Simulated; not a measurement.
## Twisted h-AlN/h-SiC alternating trilayer, 38.21° (42 atoms): a reference run and its variants

The cell holds 42 atoms: 14 Al, 14 N, 7 Si and 7 C. Its edges and angles: a = 8.242 Å, b = 8.242 Å, c = 20.350 Å, α = 90.0°, β = 90.0°, γ = 120.0°. It derives from AlN and SiC. h-AlN (a = 3.13 Å) under h-SiC (a = 3.1 Å), alternating trilayer, commensurate cell of 7 unit cells a layer, twist 38.21 deg, both strained to the mean lattice constant; facing planes 3.16, 3.19 Å apart; 14 Å of vacuum; layers as built, displaced by a Gaussian of 0.01 Å. Regions: layer 1, 14 atoms (7 Al and 7 N); layer 2, 14 atoms (7 Si and 7 C); layer 3, 14 atoms (7 Al and 7 N). Vacuum lies along c.

Geometry: as in the input.

Reference run: Kohn-Sham DFT, PBE+D3(BJ), PAW (set soft_2), plane waves, cutoff 420 eV, k-mesh 2×2×1, fixed occupations.

| Property | Result |
| --- | --- |
| r.m.s. force component | 0.3557 eV/Å |
| gap (highest filled to lowest empty level) | 1.462 eV |
| SCF cycles | 8 |
| time | 2.2 min on 4 threads of Arm Neoverse V2, shared host |

Variants, in no order:
A. isolated slab (cell lengthened by the program)
B. charge +1 (smearing 0.025 eV, spin polarised)
C. dispersion off
D. k-mesh 3×3×1
E. cutoff 300 eV

Q: Order the variants from the smallest to the largest r.m.s. change of the forces.

A, D, E, C, B.

```
                                          variant  Δ force, r.m.s. (meV/Å)  share of r.m.s. force (%)
A. isolated slab (cell lengthened by the program)                     1.34                      0.378
                                  D. k-mesh 3×3×1                     3.10                      0.872
                                 E. cutoff 300 eV                     11.8                       3.31
                                C. dispersion off                     33.6                       9.43
 B. charge +1 (smearing 0.025 eV, spin polarised)                      155                       43.5
```

[Logs are printed without paths, hosts, clocks, repeated set-up lines and the standing remarks that a program may print on its own settings, such as how far it seeks lower states.]

[Hosts, paths, dates, database ids (printed as entryN), source tags and the programs' standing remarks are cut or masked in the printed files.]
